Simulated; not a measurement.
### (12,0) carbon nanotube (192 atoms): geometry optimisation

The cell holds 192 atoms: 192 C. Cell: a = 21.397 Å, b = 21.397 Å, c = 17.043 Å, α = 90.0°, β = 90.0°, γ = 90.0°. It derives from C (graphene). graphene sheet (a = 2.46 A) rolled into an (12,0) tube of diameter 9.40 A, 4 periods, 12 A of vacuum; every coordinate displaced by a Gaussian of 0.02 A; then relaxed. Vacuum lies along a and b. The structure's axis is c.

```yaml
method: Kohn-Sham DFT, PBE+D3(BJ), PAW (set soft_2), plane waves
program: unnamed code
settings_of_one_run: cutoff 420 eV, 1×1×1 k-mesh, Fermi-Dirac occupations, smearing width 0.05 eV, threads 4, repeats 1×1×1
cost: 3 runs, 13 min in all on 4 threads of Arm Neoverse V1, shared host (the runs of this entry)
notes: One k-point samples the zone, so gaps and level spacings can miss the band edges. The program’s warnings: xc potential rough in thin density. Only the Γ point is sampled, in a cell whose periodic width is 17 Å, which is coarse for a cell with partly filled levels.
energy_change_in_the_relaxation: -30.14 meV/atom
r_m_s_displacement: 0.052 Å
largest_displacement: 0.099 Å
free_energy_per_atom: -250.9364 eV/atom
r_m_s_force_component: 0.00835 eV/Å
wall_time_of_the_3_dft_runs: 13 min
```

Relaxation lowers the energy by 30.1 meV/atom and moves atoms by 0.052 Å r.m.s.; the r.m.s. force component goes from 1.2 to 0.0083 eV/Å. By the final cutoffs no bond was broken or made. From the first step to the last the energy fell by 5.786 eV, and the largest move was 0.10 Å (C119).

[Logs are printed without paths, hosts, clocks, repeated set-up lines and the standing remarks that a program may print on its own settings, such as how far it seeks lower states.]

[Hosts, paths, dates, database ids (printed as entryN), source tags and the programs' standing remarks are cut or masked in the printed files.]
